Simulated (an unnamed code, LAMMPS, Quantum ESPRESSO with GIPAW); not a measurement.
# Reading the 31P spectrum of a model phosphate glass

The model is a phosphate glass of 22 atoms, P4Ba4O14, relaxed by DFT. Its 31P parameters were calculated by GIPAW (PBE, shifts against 85 % H3PO4).

Simulated spectrum: 31P MAS at 30 kHz, 23.5 T (405.4 MHz), lines broadened by 6 ppm; rigid lattice, with dipolar and J couplings left out.

δ (ppm), intensity and a bar:
```
      179       0.00 
      168       0.00 
      157       0.00 
      146       0.00 
      135       0.01 
      124       0.00 
      113       0.00 
      102       0.00 
       91       0.00 
       80       0.00 
       69       0.04 #
       58       0.03 #
       53       0.07 ##
       47       0.00 
       36       0.00 
       25       0.00 
       14       0.01 
        3       0.03 #
       -8       0.97 #############################
       -9       1.00 ##############################
      -19       0.38 ###########
      -21       0.43 #############
      -30       0.02 
      -41       0.00 
      -52       0.00 
      -63       0.00 
      -74       0.01 
      -85       0.06 ##
      -96       0.04 #
     -107       0.00 
     -118       0.00 
     -129       0.00 
     -140       0.00 
     -151       0.00 
     -162       0.00 
     -173       0.00 
     -184       0.00 
     -195       0.00 
     -205       0.00
```

Well-separated maxima, weaker and overlapping ones left out (ppm: height): 53: 0.07, -9: 1.00, -21: 0.43, -85: 0.06. Spinning sidebands lie 74 ppm apart.

```
line  δ_iso (ppm)  span on the shift scale (ppm)
   1         -5.8                          124.2
   2         -9.1                           62.8
   3        -11.8                          133.9
   4        -20.6                          171.9
```

Q: Sort the P atoms by their surroundings.

In the model: Q1: lines 1, 3; Q0: line 2; Q2: line 4. Some classes lie closer than the error of the calculation, or overlap, so these parameters alone don't settle every line.

```
atom  surroundings   further  mean bond (Å)  bridge angle (°)  δ_iso (ppm)
  P3            Q1  next 1 P          1.569               131         -5.8
  P1            Q0         -          1.560                 -         -9.1
  P4            Q1  next 1 P          1.569               137        -11.8
  P2            Q2  next 2 P          1.562               134        -20.6
```

The mean 31P shift doesn't fall clearly at every step from Q0 to Q2 here (+0.2 and -11.8 ppm per bridge), as the usual order would have it; the classes hold few atoms. The shares of structural units belong to this one small cell, cooled at 10 K/ps, and are not those of a real glass. With so few bridging anions this composition lies at or beyond the edge of glass formation, so the cell is a disordered model more than a glass that can be cast. Spin-orbit coupling is missing, which matters for the heavy atoms and their light neighbours. The k mesh (2×2×2, shifted) is coarse and was not converged for this cell. The reference line of 31P has a scatter of 0.93 ppm.

Wall times in the study that this comes from, which may hold more runs than are used here (PBE, Ba2P2O7, 22 atoms, k-mesh 2×2×2, cutoff 50 Ry), all on 4 MPI ranks of Arm Neoverse V1, shared host:

| program | run | wall time |
| --- | --- | --- |
| Quantum ESPRESSO's pw.x | SCF | 3.6 min |
| Quantum ESPRESSO's gipaw.x | NMR shieldings | 28 min |

Each time is that of one step. Some steps read the files of earlier runs, which need not all be listed here.

[Logs are printed without paths, hosts, clocks, repeated set-up lines and the standing remarks that a program may print on its own settings, such as how far it seeks lower states.]

[Hosts, paths, dates, database ids (printed as entryN), source tags and the programs' standing remarks are cut or masked in the printed files.]

[Where a shifted k mesh is named, it is that of the shielding runs; field gradients and relaxations by the unnamed code can have run on the unshifted mesh.]

[This study's Quantum ESPRESSO runs used a patched development version (8.0dev).]
